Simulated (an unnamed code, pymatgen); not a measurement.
## An unknown phase: cell and symmetry from its lines

The list is the powder pattern of one crystalline phase, taken with Cu Kα (mean) X-rays, λ = 1.54184 Å. It contains Bi and Mo. Its calculated density is 11.32 g/cm³.

Simulated with pymatgen: kinematic powder X-ray diffraction, neutral independent atoms without anomalous dispersion, Lorentz-polarisation factor of an unpolarised beam without monochromator; isotropic B of 0.7 Å² (Bi) and 0.65 Å² (Mo). In this Laue class inequivalent planes fall at the same angle; a line is named by one strong member, which may differ between radiations. Listed are lines of intensity 1 or more between 10° and 55°.

```tsv
2θ (°)	d (Å)	I
10.473	8.4466	4.3
15.738	5.6311	1.3
21.035	4.2233	29.0
26.379	3.3786	1.1
30.815	2.9016	1.5
30.970	2.8875	3.4
31.583	2.8328	4.3
32.036	2.7938	18.8
33.216	2.6972	100.0
33.935	2.6417	4.2
35.609	2.5212	19.8
36.555	2.4582	4.9
37.259	2.4133	1.4
38.641	2.3301	4.5
39.773	2.2663	25.9
42.199	2.1415	2.1
42.825	2.1117	20.0
43.486	2.0811	36.3
46.194	1.9652	8.9
47.610	1.9100	2.7
54.700	1.6780	29.2
```

Find the lattice, the cell and the symmetry.

The lines index on hexagonal axes, where 1/d² = 4(h² + hk + k²)/(3a²) + l²/c². Least squares over the listed lines gives 4/(3a²) = 0.118382 and 1/c² = 0.000389 Å⁻².

| 2θ (°) | 1/d² obs | hkl | 1/d² calc |
| --- | --- | --- | --- |
| 10.473 | 0.01402 | 006 | 0.01402 |
| 15.738 | 0.03154 | 009 | 0.03154 |
| 21.035 | 0.05606 | 0 0 12 | 0.05607 |
| 26.379 | 0.08760 | 0 0 15 | 0.08760 |
| 30.815 | 0.11877 | 101 | 0.11877 |
| 30.970 | 0.11994 | 012 | 0.11994 |
| 31.583 | 0.12461 | 104 | 0.12461 |
| 32.036 | 0.12812 | 015 | 0.12812 |
| 33.216 | 0.13746 | 107 | 0.13746 |
| 33.935 | 0.14330 | 018 | 0.14330 |
| 35.609 | 0.15732 | 1 0 10 | 0.15732 |
| 36.555 | 0.16550 | 0 1 11 | 0.16549 |
| 37.259 | 0.17170 | 0 0 21 | 0.17170 |
| 38.641 | 0.18418 | 1 0 13 | 0.18418 |
| 39.773 | 0.19469 | 0 1 14 | 0.19469 |
| 42.199 | 0.21805 | 1 0 16 | 0.21805 |
| 42.825 | 0.22426 | 0 0 24 | 0.22426 |
| 43.486 | 0.23090 | 0 1 17 | 0.23090 |
| 46.194 | 0.25894 | 1 0 19 | 0.25893 |
| 47.610 | 0.27412 | 0 1 20 | 0.27412 |
| 54.700 | 0.35515 | 110 | 0.35515 |

Cell: a = 3.3560 Å, c = 50.6796 Å; volume 494.3 Å³.

All indices obey -h+k+l=3n, so the lattice is rhombohedrally centred (R). The space group sets no further condition on zones or rows. Absences alone leave R3, R-3, R32, R3m and R-3m; intensities must choose among them.

The cell's mass is ρV/1.6605 = 3371 u, which 3 × Bi4Mo3 (1123.74 u each) matches.

Structure used (Bi4Mo3, R-3m (no. 166)):

| site | atom | x | y | z |
| --- | --- | --- | --- | --- |
| 6c | Bi | 0 | 0 | 0.8735 |
| 6c | Bi | 1/3 | 2/3 | 0.9574 |
| 6c | Mo | 2/3 | 1/3 | 0.9151 |
| 3a | Mo | 0 | 0 | 0 |

A made-up structure: cell and coordinates come from a r2SCAN relaxation of a made-up starting structure.

What the underlying runs cost (Bi4Mo3), all on 4 threads of Arm Neoverse V2, shared host:

| program | run | level | atoms | k-mesh | cutoff | wall time |
| --- | --- | --- | --- | --- | --- | --- |
| pymatgen | X-ray powder pattern | – | – | – | – | 1.2 s |
| unnamed code | cell relaxation | r2SCAN | 7 | 8×8×8 | 500 eV | 5 min |

[Logs are printed without paths, hosts, clocks, repeated set-up lines and the standing remarks that a program may print on its own settings, such as how far it seeks lower states.]

[A formula made up here can match a known compound.]
